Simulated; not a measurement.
# How fast states decay through Ba2AgBrO2

A new crystal, Ba2AgBrO2: structure, gap and complex bands. It is built by putting Br for Cl, Ag for Cu in the Ba2CuClO2 structure of space group R-3m, with the volume rescaled by atomic radii. The parent structure comes from the Materials Project.

Calculated with an electronic-structure code; PBE DFT, plane waves, PAW files, in the first sound run; inputs show where later runs differ.

The structure was built from a prototype and need not be the compound's stable phase.

## 1. Starting point

The structure is trigonal, space group R-3m (No. 166). Conventional cell: a = 4.419 Å, b = 4.419 Å, c = 29.414 Å, α = 90.00°, β = 90.00°, γ = 120.00°. Ba has 3 O at 2.66 Å and 3 Br at 3.44 Å nearest. Nearest to Ag lie 2 O at 1.85 Å. Br has 6 Ba at 3.44 Å nearest. O has 1 Ag at 1.85 Å and 3 Ba at 2.66 Å nearest. It derives from Ba2CuClO2. Br for Cl, Ag for Cu in the Ba2CuClO2 structure of space group R-3m. Farther neighbours and most contacts between anions are not listed.

As a file:

```cif
data_structure
_symmetry_space_group_name_H-M 'R-3m:H'
_symmetry_Int_Tables_number 166
_cell_length_a 4.4187
_cell_length_b 4.4187
_cell_length_c 29.4136
_cell_angle_alpha 90.000
_cell_angle_beta 90.000
_cell_angle_gamma 120.000
_cell_volume 497.35
loop_
_atom_site_label
_atom_site_type_symbol
_atom_site_symmetry_multiplicity
_atom_site_Wyckoff_symbol
_atom_site_fract_x
_atom_site_fract_y
_atom_site_fract_z
_atom_site_occupancy
Ba1 Ba 6 c 0.33333 0.66667 0.92153 1
Ag1 Ag 3 b 0.66667 0.33333 0.83333 1
Br1 Br 3 a 0.00000 0.00000 0.00000 1
O1 O 6 c 0.66667 0.33333 0.77032 1
```

## 2. Relaxing the new crystal

The substituted atoms don't fit the parent's cell, so cell and atoms relax together. A small smearing keeps the run stable in case the gap closes on the way.

File input.yaml:

```yaml
crystal:
  lattice:
    - [2.2093263057, 1.2755551373, 9.8045266748]
    - [-2.2093263057, 1.2755551373, 9.8045266748]
    - [0.0, -2.5511102747, 9.8045266748]
  atoms:
    - { symbol: Ba, position: [0.254866, 0.254866, 0.254866] }
    - { symbol: Ba, position: [0.745134, 0.745134, 0.745134] }
    - { symbol: Ag, position: [0.5, 0.5, 0.5] }
    - { symbol: Br, position: [0.0, 0.0, 0.0] }
    - { symbol: O, position: [0.436984, 0.436984, 0.436984] }
    - { symbol: O, position: [0.563016, 0.563016, 0.563016] }
kpoints:
  mp_grid: { grid: [6, 6, 6] }
scf:
  occupations: { method: gaussian, width: 0.03 }
hamiltonian:
  xc: pbe
output:
  forces: true
  stress: true
relax:
  f_tol: 0.02
  max_steps: 60
  cell: {}
```

Command:

```console
dft run input.yaml --threads 2 --pin off --max-ram 4096MiB --backend cpu --events-out ev --progress --plain --runs-dir out
```

Numbers of over 12 decimals in the logs are rounded to 6 here.

What it wrote:

```text
basis.fft_grid_basis auto: the FFT boxes are laid along the combinations [[1, 0, -1], [0, 1, -1], [0, 0, 1]] of the cell's own vectors, 4.419, 4.419 and 10.131 Å long. The dense box has 30×30×72 points. Along the cell's own vectors, as sized, it would have 72×72×72, 5.76 times as many. Of the 12 symmetry operations that the crystal satisfies within crystal.symmetry.tolerance (time reversal apart; of a slab, those tha [...]
Engine: dft, aarch64-unknown-linux-gnu
Pseudopotentials: kind: paw
Pseudopotential: Ba, paw, valence charge 10, recommended cutoff 420 eV (normal), Ba.paw
Pseudopotential: Ag, paw, valence charge 19, recommended cutoff 420 eV (normal), Ag.paw
Pseudopotential: Br, paw, valence charge 7, recommended cutoff 420 eV (normal), Br.paw
Pseudopotential: O, paw, valence charge 6, recommended cutoff 420 eV (normal), O.paw
Functional definition: PBE
  parameter kappa = 0.804
  parameter beta = 0.066725
  exchange = pbe_x(kappa = kappa, mu = beta*pi^2/3)
  correlation = pbe_c(beta = beta)
Crystal: 6 atoms, lattice volume = 165.782 Å³
Basis set: ecut = 420 eV, 3249 PW (Γ), FFT grids on a1−a3, a2−a3, a3, exchange–correlation on 60×60×144 points (8 copies of the dense FFT grid, shifted against one another)
Bands: 35, of which v1, the nominal top of the filled ones, is band 29 counted from 1 (28 counted from 0)
Symmetry: 12 space group operations
Space group: R-3m (ITA 166), of the structure as read, at distance tolerance 5.5e-5 Å
k-points: 32 of 216
Non-local potential: Ba, projectors of the file, l = 0: 3, l = 1: 2, l = 2: 2, l = 3: 2
Non-local potential: Ag, projectors of the file, l = 0: 3, l = 1: 2, l = 2: 2, l = 3: 1
Non-local potential: Br, projectors of the file, l = 0: 2, l = 1: 2, l = 2: 2
Non-local potential: O, projectors of the file, l = 0: 2, l = 1: 2, l = 2: 1
PAW form: soft (Blöchl's): semilocal exchange-correlation on the pseudo side does not see the compensation charge
PAW one-centre angular grid: Ba, 194 points (default); XC on 64 Gauss nodes
PAW one-centre angular grid: Ag, 590 points (default); XC on 64 Gauss nodes
PAW one-centre angular grid: Br, 110 points (default); XC on 64 Gauss nodes
PAW one-centre angular grid: O, 110 points (default); XC on 64 Gauss nodes
Initial density: superposition of atomic densities (neutral atoms: chi_scale 0, normalization atom), corrected by the library's trained network
Initial wavefunctions: pseudopotential atomic-orbital guess
Functional: x = pbe(κ = 0.804, μ = 0.219515), c = pbe(β = 0.066725)
SCF iter   1: F=—  HF=-23414.010766 eV  |F-HF|=—  |Δ(HF+E_count)|=         —  Δρ=2.23e-3  dr2=1.25e-2  ethr=1.77e-3  ⟨swp⟩=8.8  Hψ=5652  notcnv=0
preconditioner: auto → Resta (q_TF=auto, 2.290 Å⁻¹)  ε∞=4.2  [insulator: Δε(μ)=2.514 eV  Ē_g=10.950 eV  σ=0.030 eV  W_gap=1.00  n_scr=36 (ndim 8)  ℏωp=19.6 eV  f_vac=0.065  D(μ)=0.00/eV (n_scr^D=0)  ε∞_Penn≈4.2]
SCF iter   2: F=—  HF=-23414.010374 eV  |F-HF|=—  |Δ(HF+E_count)|=   3.92e-4  Δρ=1.31e-3  dr2=4.65e-3  ethr=2.16e-5  ⟨swp⟩=2.1  Hψ=2443  notcnv=0  defer=49
SCF iter   3: F=—  HF=-23414.009866 eV  |F-HF|=—  |Δ(HF+E_count)|=   5.08e-4  Δρ=6.92e-4  dr2=1.54e-3  ethr=8.03e-6  ⟨swp⟩=2.0  Hψ=1541  notcnv=0  defer=49
SCF iter   4: F=—  HF=-23414.009617 eV  |F-HF|=—  |Δ(HF+E_count)|=   2.48e-4  Δρ=1.95e-4  dr2=7.57e-5  ethr=2.66e-6  ⟨swp⟩=2.0  Hψ=1944  notcnv=0  defer=49
SCF iter   5: F=—  HF=-23414.009529 eV  |F-HF|=—  |Δ(HF+E_count)|=   8.80e-5  Δρ=8.16e-5  dr2=1.76e-5  ethr=1.31e-7  ⟨swp⟩=2.3  Hψ=1940  notcnv=0  defer=50
SCF iter   6: F=—  HF=-23414.009535 eV  |F-HF|=—  |Δ(HF+E_count)|=   5.58e-6  Δρ=5.19e-5  dr2=4.70e-6  ethr=3.04e-8  ⟨swp⟩=2.0  Hψ=1876  notcnv=0  defer=51
SCF iter   7: F=—  HF=-23414.009535 eV  |F-HF|=—  |Δ(HF+E_count)|=   1.62e-7  Δρ=1.22e-5  dr2=3.09e-7  ethr=8.09e-9  ⟨swp⟩=2.0  Hψ=1988  notcnv=0  defer=51
SCF iter   8: F=-23414.009535 eV  HF=-23414.009535 eV  |F-HF|=3.57e-8  |Δ(HF+E_count)|=   5.29e-7  Δρ=3.05e-6  dr2=2.50e-8  ethr=1.72e-10  ⟨swp⟩=5.5  Hψ=4568  notcnv=0
SCF 1 converged in 8 iterations: F = -23414.009535 eV  dr2 = 2.50e-8
  greatest PAW one-centre occupation: 1.000 electrons in one spin orbital (limit 2), on the Ag atom at site 2 (counted from 0), in its partial waves of l = 0
relax step   1: F+E_penalty+E_count = -23414.00953517 eV  Δ(F+E_penalty+E_count) = +0.000e0 eV  max|allowed force component| = 3.884e0 eV/Å  Δτ_max = 0.0000 Å  P = +2.972 GPa  Ω = 165.782 Å³  (8 SCF iters, dr2 threshold 1.00e-7 eV, accepted)
Crystal: 6 atoms, lattice volume = 156.854 Å³
Basis set: ecut = 420 eV, 3075 PW (Γ), FFT grids on a1−a3, a2−a3, a3, exchange–correlation on 60×60×144 points (8 copies of the dense FFT grid, shifted against one another)
Initial density: handed on by an earlier stage of this run
Initial wavefunctions: those handed on with the density
iter 1 solved again at ethr=8.92e-4 eV; its pass at ethr=3.10e-3 eV (dr2=5.17e-1 eV) is discarded
SCF iter   1: F=—  HF=-23414.386984 eV  |F-HF|=—  |Δ(HF+E_count)|=         —  Δρ=1.43e-2  dr2=5.19e-1  ethr=8.92e-4  ⟨swp⟩=1.5  Hψ=7149  notcnv=0
preconditioner: auto → Resta (q_TF=auto, 2.311 Å⁻¹)  ε∞=4.4  [insulator: Δε(μ)=2.029 eV  Ē_g=10.968 eV  σ=0.030 eV  W_gap=1.00  n_scr=36 (ndim 8)  ℏωp=20.1 eV  f_vac=0.042  D(μ)=0.00/eV (n_scr^D=0)  ε∞_Penn≈4.4]
SCF iter   2: F=—  HF=-23414.281272 eV  |F-HF|=—  |Δ(HF+E_count)|=   1.06e-1  Δρ=7.30e-3  dr2=1.21e-1  ethr=8.92e-4  ⟨swp⟩=3.4  Hψ=2283  notcnv=0
SCF iter   3: F=—  HF=-23414.265111 eV  |F-HF|=—  |Δ(HF+E_count)|=   1.62e-2  Δρ=5.73e-3  dr2=4.36e-2  ethr=2.09e-4  ⟨swp⟩=3.1  Hψ=2414  notcnv=0  defer=49
SCF iter   4: F=—  HF=-23414.257173 eV  |F-HF|=—  |Δ(HF+E_count)|=   7.94e-3  Δρ=1.10e-3  dr2=2.52e-3  ethr=7.53e-5  ⟨swp⟩=2.8  Hψ=2041  notcnv=0  defer=49
SCF iter   5: F=—  HF=-23414.257826 eV  |F-HF|=—  |Δ(HF+E_count)|=   6.52e-4  Δρ=5.09e-4  dr2=4.60e-4  ethr=4.34e-6  ⟨swp⟩=2.0  Hψ=2097  notcnv=0  defer=49
SCF iter   6: F=—  HF=-23414.257987 eV  |F-HF|=—  |Δ(HF+E_count)|=   1.61e-4  Δρ=1.60e-4  dr2=3.87e-5  ethr=7.94e-7  ⟨swp⟩=2.0  Hψ=2028  notcnv=0  defer=49
SCF iter   7: F=—  HF=-23414.258029 eV  |F-HF|=—  |Δ(HF+E_count)|=   4.23e-5  Δρ=3.24e-5  dr2=2.59e-6  ethr=6.67e-8  ⟨swp⟩=2.0  Hψ=1980  notcnv=0  defer=49
SCF iter   8: F=-23414.258033 eV  HF=-23414.258032 eV  |F-HF|=2.54e-7  |Δ(HF+E_count)|=   2.93e-6  Δρ=8.46e-6  dr2=1.65e-7  ethr=1.03e-9  ⟨swp⟩=5.6  Hψ=4821  notcnv=0
SCF 2 converged in 8 iterations: F = -23414.258033 eV  dr2 = 1.65e-7
[...]
SCF iter   2: F=—  HF=-23414.660559 eV  |F-HF|=—  |Δ(HF+E_count)|=   1.11e-1  Δρ=5.91e-3  dr2=1.21e-1  ethr=9.14e-4  ⟨swp⟩=3.2  Hψ=2310  notcnv=0
SCF iter   3: F=—  HF=-23414.644537 eV  |F-HF|=—  |Δ(HF+E_count)|=   1.60e-2  Δρ=4.61e-3  dr2=3.59e-2  ethr=2.09e-4  ⟨swp⟩=3.0  Hψ=2433  notcnv=0  defer=49
SCF iter   4: F=—  HF=-23414.639058 eV  |F-HF|=—  |Δ(HF+E_count)|=   5.48e-3  Δρ=1.19e-3  dr2=2.06e-3  ethr=6.18e-5  ⟨swp⟩=2.6  Hψ=2117  notcnv=0  defer=49
SCF iter   5: F=—  HF=-23414.639838 eV  |F-HF|=—  |Δ(HF+E_count)|=   7.81e-4  Δρ=5.81e-4  dr2=6.32e-4  ethr=3.56e-6  ⟨swp⟩=2.0  Hψ=1919  notcnv=0  defer=49
SCF iter   6: F=—  HF=-23414.640020 eV  |F-HF|=—  |Δ(HF+E_count)|=   1.81e-4  Δρ=1.38e-4  dr2=3.57e-5  ethr=1.09e-6  ⟨swp⟩=2.0  Hψ=1831  notcnv=0  defer=49
SCF iter   7: F=—  HF=-23414.640288 eV  |F-HF|=—  |Δ(HF+E_count)|=   2.68e-4  Δρ=3.06e-5  dr2=2.30e-6  ethr=6.16e-8  ⟨swp⟩=2.1  Hψ=2033  notcnv=0  defer=48
SCF iter   8: F=-23414.640290 eV  HF=-23414.640290 eV  |F-HF|=2.58e-7  |Δ(HF+E_count)|=   1.91e-6  Δρ=8.61e-6  dr2=1.71e-7  ethr=1.03e-9  ⟨swp⟩=6.1  Hψ=4879  notcnv=0
SCF 3 converged in 8 iterations: F = -23414.640290 eV  dr2 = 1.71e-7
relax step   3: F+E_penalty+E_count = -23414.64029016 eV  Δ(F+E_penalty+E_count) = -3.823e-1 eV  max|allowed force component| = 3.272e-1 eV/Å  Δτ_max = 0.1919 Å  P = +0.518 GPa  Ω = 164.606 Å³  energy of the carried Pulay correction = +1.136e-3 eV  (8 SCF iters, dr2 threshold 6.00e-7 eV, accepted)
[...]
relax step   4: F+E_penalty+E_count = -23414.66162873 eV  Δ(F+E_penalty+E_count) = -2.134e-2 eV  max|allowed force component| = 1.180e-1 eV/Å  Δτ_max = 0.0122 Å  P = +0.186 GPa  Ω = 165.097 Å³  energy of the carried Pulay correction = +6.599e-4 eV  (7 SCF iters, dr2 threshold 6.00e-7 eV, accepted)
[...]
relax step   5: F+E_penalty+E_count = -23414.66559759 eV  Δ(F+E_penalty+E_count) = -3.969e-3 eV  max|allowed force component| = 9.588e-3 eV/Å  Δτ_max = 0.0075 Å  P = +0.051 GPa  Ω = 165.446 Å³  energy of the carried Pulay correction = +3.239e-4 eV  (6 SCF iters, dr2 threshold 6.00e-7 eV, accepted)
[...]
relax step   6: F+E_penalty+E_count = -23414.66549885 eV  Δ(F+E_penalty+E_count) = +9.875e-5 eV  max|allowed force component| = 1.051e-2 eV/Å  Δτ_max = 0.0042 Å  P = +0.014 GPa  Ω = 165.647 Å³  energy of the carried Pulay correction = +1.295e-4 eV  (7 SCF iters, dr2 threshold 1.46e-8 eV, accepted)
[...]
relax step   7: F+E_penalty+E_count = -23414.66941524 eV  Δ(F+E_penalty+E_count) = -3.916e-3 eV  max|allowed force component| = 7.865e-3 eV/Å  Δτ_max = 0.0000 Å  P = +0.044 GPa  Ω = 165.647 Å³  stress off target by 1.70e-1 GPa  SCF on the basis re-selected at this cell (its energy is not comparable with the rows above)  (8 SCF iters)
[...]
relax step   8: F+E_penalty+E_count = -23414.66955368 eV  Δ(F+E_penalty+E_count) = -1.384e-4 eV  max|allowed force component| = 1.361e-3 eV/Å  Δτ_max = 0.0045 Å  P = +0.009 GPa  Ω = 165.821 Å³  energy of the carried Pulay correction = -1.347e-4 eV  (6 SCF iters, dr2 threshold 7.19e-8 eV, accepted)
iter 1 solved again at ethr=4.60e-7 eV; its pass at ethr=3.10e-3 eV (dr2=2.67e-4 eV) is discarded
SCF iter   1: F=—  HF=-23414.669503 eV  |F-HF|=—  |Δ(HF+E_count)|=         —  Δρ=1.81e-5  dr2=7.39e-8  ethr=4.60e-7  ⟨swp⟩=3.0  Hψ=8804  notcnv=0
eigensolver tolerance schedule: the retry pair's looser diagonalisation over-reported the residual by 3606.14 of it (diagonalisation noise at 1.15 of the residual, at the tolerance the schedule requests for it); recorded, not acted on — ethr = c·dr2/N_el stays at c = 1.0e-1
preconditioner: auto → Resta (q_TF=auto, 2.290 Å⁻¹)  ε∞=4.3  [insulator: Δε(μ)=2.715 eV  Ē_g=10.841 eV  σ=0.030 eV  W_gap=1.00  n_scr=36 (ndim 8)  ℏωp=19.6 eV  f_vac=0.061  D(μ)=0.00/eV (n_scr^D=0)  ε∞_Penn≈4.3]
SCF iter   2: F=—  HF=-23414.669662 eV  |F-HF|=—  |Δ(HF+E_count)|=   1.59e-4  Δρ=9.35e-6  dr2=3.69e-8  ethr=1.27e-10  ⟨swp⟩=3.2  Hψ=2981  notcnv=0
SCF iter   3: F=—  HF=-23414.669664 eV  |F-HF|=—  |Δ(HF+E_count)|=   1.76e-6  Δρ=4.43e-6  dr2=1.41e-8  ethr=6.36e-11  ⟨swp⟩=2.0  Hψ=1856  notcnv=0
SCF iter   4: F=—  HF=-23414.669664 eV  |F-HF|=—  |Δ(HF+E_count)|=   4.42e-7  Δρ=9.01e-7  dr2=2.21e-9  ethr=2.43e-11  ⟨swp⟩=2.0  Hψ=1598  notcnv=0
SCF iter   5: F=—  HF=-23414.669664 eV  |F-HF|=—  |Δ(HF+E_count)|=   2.34e-9  Δρ=6.81e-7  dr2=5.45e-10  ethr=3.82e-12  ⟨swp⟩=2.0  Hψ=1882  notcnv=0
SCF iter   6: F=—  HF=-23414.669664 eV  |F-HF|=—  |Δ(HF+E_count)|=   7.99e-9  Δρ=4.21e-7  dr2=2.21e-10  ethr=1.00e-12  ⟨swp⟩=2.0  Hψ=2026  notcnv=0
SCF iter   7: F=-23414.669664 eV  HF=-23414.669664 eV  |F-HF|=7.28e-12  |Δ(HF+E_count)|=   1.18e-9  Δρ=8.14e-8  dr2=6.64e-12  ethr=1.00e-12  ⟨swp⟩=4.0  Hψ=4695  notcnv=0
SCF 9 converged in 7 iterations: F = -23414.669664 eV  dr2 = 6.64e-12
relax step   9: F+E_penalty+E_count = -23414.66966416 eV  Δ(F+E_penalty+E_count) = -1.105e-4 eV  max|allowed force component| = 1.320e-3 eV/Å  Δτ_max = 0.0000 Å  P = +0.010 GPa  Ω = 165.821 Å³  stress off target by 2.38e-2 GPa  SCF on the basis re-selected at this cell (its energy is not comparable with the rows above)  (7 SCF iters)
basis re-selected at this cell: Δ(F+E_penalty+E_count) = -1.105e-4 eV, ΔP = +0.001 GPa vs the last step (what re-selecting the basis moved, of the pressure what is left beyond the Pulay correction that the steps carried, after the strain that the cell walked since its last selection, with what the two solves' SCF thresholds leave and, on support functions, any second-order correction that the steps lacked; it is no m [...]
SCF converged after 7 iterations
Free energy (F): -23414.669664 eV
Harris-Foulkes:  -23414.669664 eV  (|F-HF|=7.28e-12)
Internal energy: -23414.669664 eV  (E = F + TS)
E sigma→0 (E₀):  -23414.669664 eV
Fermi energy:    7.115823 eV
--- Per-component energies (eV) ---
  E_band       = -548.737870
  E_kinetic    = 1348.480240
  E_local      = -6410.114350  (includes V_loc(G=0)·N_el)
  E_nonlocal   = 360.729536
  E_hartree    = 2758.839158
  E_xc         = -935.125719
  E_vxc        = -800.373415  (∫ρ·V_xc dr)
  E_paw        = -16915.631145  (= ΣΔE_a)
  E_vpaw       = -565.143323  (= ΣTr[D̂ρ^β])
  E_aug_tail   = 0.005156  (compensation charges beyond the density's cutoff)
  E_ewald      = -3621.852539
  E_smearing   = -0.000000  (= −TS)
  E_closure    = 0.000000  (closes the sum)
  Σ components = -23414.669664   (vs F -23414.669664, Δ=0.00e0)
--- Forces (eV/Å), atoms counted from 1 ---
  atom   1  Ba    -0.00000000    -0.00000000     0.00096903
  atom   2  Ba     0.00000000     0.00000000    -0.00096903
  atom   3  Ag    -0.00000000     0.00000000    -0.00000000
  atom   4  Br    -0.00000000     0.00000000    -0.00000000
  atom   5  O     -0.00000000     0.00000000    -0.00131950
  atom   6  O      0.00000000    -0.00000000     0.00131950
  max |Σ_I F_I| component: 1.85e-17 eV/Å
--- Stress (GPa, compression-positive) ---
        0.002990       0.000000       0.000000
        0.000000       0.002990      -0.000000
        0.000000      -0.000000       0.023774
  P = ⅓ Tr σ = 0.0099 GPa (0.099 kbar)
--- Relaxed structure (7 steps of the walk, 7 accepted, 2 SCFs on fresh bases) ---
  F+E_penalty+E_count = -23414.66966416 eV   max|allowed force component| = 1.320e-3 eV/Å   (the final SCF, on the basis selected at the relaxed cell)
  cell:  # Å, volume = 165.8214 Å³
    - [2.149727, 1.241145, 10.358180]
    - [-2.149727, 1.241145, 10.358180]
    - [0, -2.482291, 10.358180]
  atoms:
    - { symbol: Ba, position: [0.254858, 0.254858, 0.254858] }
    - { symbol: Ba, position: [0.745142, 0.745142, 0.745142] }
    - { symbol: Ag, position: [0.5, 0.5, 0.500000] }
    - { symbol: Br, position: [-4.816451576317026e-19, -4.816451576317018e-19, -4.816451576091723e-19] }
    - { symbol: O, position: [0.434309, 0.434309, 0.434309] }
    - { symbol: O, position: [0.565691, 0.565691, 0.565691] }
```

Elapsed: 51 s, on 2 threads of Arm Neoverse V2, shared host; peak memory 0.5 GiB.

Relaxation path:

```csv
step,energy less that of the first step (eV),largest force component (eV/Å),pressure (GPa),volume (Å³)
1,0.0000,3.8838,2.97,165.78
2,-0.2485,1.2726,4.41,156.85
3,-0.6308,0.3272,0.52,164.61
4,-0.6521,0.1180,0.19,165.10
5,-0.6561,0.0096,0.05,165.45
6,-0.6560,0.0105,0.01,165.65
7*,-0.6599,0.0079,0.04,165.65
8,-0.6600,0.0014,0.01,165.82
9*,-0.6601,0.0013,0.01,165.82
```

Relaxation steps marked * repeat the geometry before them on a plane-wave basis chosen anew for their cell, so energy and pressure can jump there.

Forces are held to the 12 operations that the run works with; a distortion that breaks them can't arise in this run.

```
conventional cell, symmetrised  before   after  change
                         a (Å)   4.419   4.299  -2.7 %
                         b (Å)   4.419   4.299  -2.7 %
                         c (Å)  29.414  31.075  +5.6 %
              volume (Å³/atom)   27.63   27.64  +0.0 %
```

The atoms that moved most (Å, as changes of fractional coordinates times the final cell):

```
atom     dx     dy      dz  length
  O6  0.000  0.000   0.083   0.083
  O5  0.000  0.000  -0.083   0.083
```

The relaxed structure:

```cif
data_structure
_symmetry_space_group_name_H-M 'P 1'
_symmetry_Int_Tables_number 1
_cell_length_a 10.6515
_cell_length_b 10.6515
_cell_length_c 10.6515
_cell_angle_alpha 23.287
_cell_angle_beta 23.287
_cell_angle_gamma 23.287
_cell_volume 165.82
loop_
_atom_site_label
_atom_site_type_symbol
_atom_site_fract_x
_atom_site_fract_y
_atom_site_fract_z
_atom_site_occupancy
Ba1 Ba 0.25486 0.25486 0.25486 1
Ba2 Ba 0.74514 0.74514 0.74514 1
Ag3 Ag 0.50000 0.50000 0.50000 1
Br4 Br 0.00000 0.00000 0.00000 1
O5 O 0.43431 0.43431 0.43431 1
O6 O 0.56569 0.56569 0.56569 1
```

This step gave:

```
free energy  : -23414.6697 eV
Fermi energy : 7.116 eV
pressure     : 0.009918 GPa
```

The largest force component on a free atom ends at 0.0013 eV/Å.

## 3. The bulk crystal and its band edges

The energy window and the wavevectors of the next steps follow from the band edges, so these are searched first, off the mesh as well.

File input.yaml:

```yaml
crystal:
  lattice:
    - [2.1497266707, 1.241145272, 10.3581799027]
    - [-2.1497266707, 1.241145272, 10.3581799027]
    - [0.0, -2.482290544, 10.3581799027]
  atoms:
    - { symbol: Ba, position: [0.2548580487, 0.2548580487, 0.2548580487] }
    - { symbol: Ba, position: [0.7451419513, 0.7451419513, 0.7451419513] }
    - { symbol: Ag, position: [0.5, 0.5, 0.5] }
    - { symbol: Br, position: [0.0, 0.0, 0.0] }
    - { symbol: O, position: [0.4343093341, 0.4343093341, 0.4343093341] }
    - { symbol: O, position: [0.5656906659, 0.5656906659, 0.5656906659] }
kpoints:
  mp_grid: { grid: [6, 6, 6] }
  band_path: { path: [VBM, CBM], npoints: 30 }
scf:
  occupations: { method: fixed }
hamiltonian:
  xc: pbe
output:
  eigenvalues: true
  write_potential: true
  write_density: true
  volumetric_format: npy
```

What it wrote:

```text
[...]
Crystal: 6 atoms, lattice volume = 165.821 Å³
Basis set: ecut = 420 eV, 3215 PW (Γ), FFT grids on a1−a2, a2, −a2+a3
Bands: 35, of which v1, the nominal top of the filled ones, is band 29 counted from 1 (28 counted from 0)
Symmetry: 12 space group operations
[...]
k-points: 32 of 216
[...]
SCF iter   1: F=—  HF=-23414.668647 eV  |F-HF|=—  |Δ(HF+E_count)|=         —  Δρ=1.79e-3  dr2=6.50e-3  ethr=1.77e-3  ⟨swp⟩=5.0  Hψ=4267  notcnv=0  defer=109
[...]
SCF iter   8: F=-23414.669595 eV  HF=-23414.669595 eV  |F-HF|=1.41e-8  |Δ(HF+E_count)|=   1.53e-7  Δρ=1.68e-6  dr2=5.81e-9  ethr=1.72e-10  ⟨swp⟩=12.0  Hψ=5125  notcnv=0
SCF 1 converged in 8 iterations: F = -23414.669595 eV  dr2 = 5.81e-9
[...]
NSCF: frozen V_eff on 32 k-points
[...]
SCF converged after 8 iterations
Free energy (F): -23414.669595 eV
[...]
Internal energy: -23414.669595 eV  (E = F + TS)
E sigma→0 (E₀):  -23414.669595 eV
Fermi energy:    5.758120 eV
[...]
--- Band table (eV; the first three rows and the last of 32) ---
  k-point 0: bands = [... 25 lower, 4.5155, 4.5155, 5.2081, 5.2081, 8.4733, 10.0155, 10.7571, 11.0741, ... 2 higher]
  k-point 1: bands = [... 25 lower, 4.3842, 4.5367, 5.3031, 5.3368, 8.7813, 10.2711, 10.7580, 11.0797, ... 2 higher]
  k-point 2: bands = [... 25 lower, 4.7045, 4.7791, 5.4452, 5.6121, 8.8444, 10.2578, 10.5185, 11.2513, ... 2 higher]
  k-point 31: bands = [... 25 lower, 4.2235, 4.2235, 5.3076, 5.3076, 8.9818, 9.5223, 10.0270, 11.2859, ... 2 higher]
```

Elapsed: 27 s, on 2 threads; peak memory 0.46 GiB.

Numbers from this step:

```yaml
free_energy: -23414.6696 eV
fermi_energy: 5.758 eV
gap_on_the_k_mesh: 2.715 eV
gap_on_path: 2.709 eV, by band count; negative where bands overlap
direct_gap_on_path: 3.235 eV
edge_places_on_path: 0, 1.063 1/A along the path
```

Electronic bands along the path, in eV, zero at the Fermi level (highest filled level under fixed occupations); v1 is the highest filled band, c1 the lowest empty one:

| point | v4 | v3 | v2 | v1 | c1 | c2 | c3 | c4 |
| --- | --- | --- | --- | --- | --- | --- | --- | --- |
| VBM | -1.03 | -0.60 | -0.12 | 0.01 | 3.29 | 4.01 | 4.92 | 5.06 |
| halfway | -1.06 | -1.03 | -0.31 | -0.18 | 3.20 | 4.68 | 4.86 | 5.29 |
| CBM | -1.24 | -1.24 | -0.55 | -0.55 | 2.72 | 4.26 | 5.00 | 5.32 |

The searched edges give 2.71 eV, against 2.72 eV on the mesh.

(Continued in part 2 of 3.)

[Logs are printed without paths, hosts, clocks, repeated set-up lines and the standing remarks that a program may print on its own settings, such as how far it seeks lower states.]

[Hosts, paths, dates, database ids (printed as entryN), source tags and the programs' standing remarks are cut or masked in the printed files.]

[New means built here by substitution; the compound itself may be known and measured.]
